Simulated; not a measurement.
# Calculated records

## A ladder of settings on (5,5) carbon nanotube bundle (120 atoms)

The cell holds 120 atoms: 120 C. Cell: a = 10.081 Å, b = 10.081 Å, c = 14.581 Å, α = 90.0°, β = 90.0°, γ = 120.0°. It derives from C (graphene). graphene sheet (a = 2.46 A) rolled into an (5,5) tube of diameter 6.78 A, 6 periods, hexagonal bundle with 3.3 A between walls; minimised with a classical potential (cell length normal to the plane free). The structure's axis is c.

* method: Kohn-Sham DFT, PBE+D3(BJ), PAW (set soft_2), plane waves (and 2 further levels or steps)
* program: unnamed code
* settings of one run: cutoff 420 eV, 2×2×1 k-mesh, Gaussian occupations, smearing width 0.05 eV, threads 4, repeats 1×1×1
* cost: 6 runs, 9.1 min in all on 4 threads of Arm Neoverse V2, shared host (the runs of this entry)
* notes: The program’s warnings: structure snapped to symmetry and xc potential rough in thin density. No gap is quoted: a carbon tube of such indices can be metallic, and the k-points needn’t hold the crossing of its bands.
* free energy per atom: -250.8694 eV/atom
* density: 1.865 g/cm³
* pressure: 11.11 GPa
* r.m.s. force component: 0.271 eV/Å
* wall time of the 6 DFT runs: 9.1 min

Tightening the reference moves its forces by 0.064 % with a cutoff of 500 eV and 37 % with the k-mesh 3×3×2, so it isn't converged in k-sampling. Of the other numerical variants, scf.occupations.method = "methfessel_paxton" and scf.occupations.width = 0.01 (4.1 %) lies over 1 %. Functional RPBE+D3(BJ) (21 %) is in doubt, since the dispersion model switches parameters near this geometry. The change to own harder PAW set (820 eV) moves the forces by 0.69 meV/Å r.m.s. (0.26 %). Left aside here: functional RPBE+D3(BJ) (58 meV/Å).

[Hosts, paths, dates, database ids (printed as entryN), source tags and the programs' standing remarks are cut or masked in the printed files.]
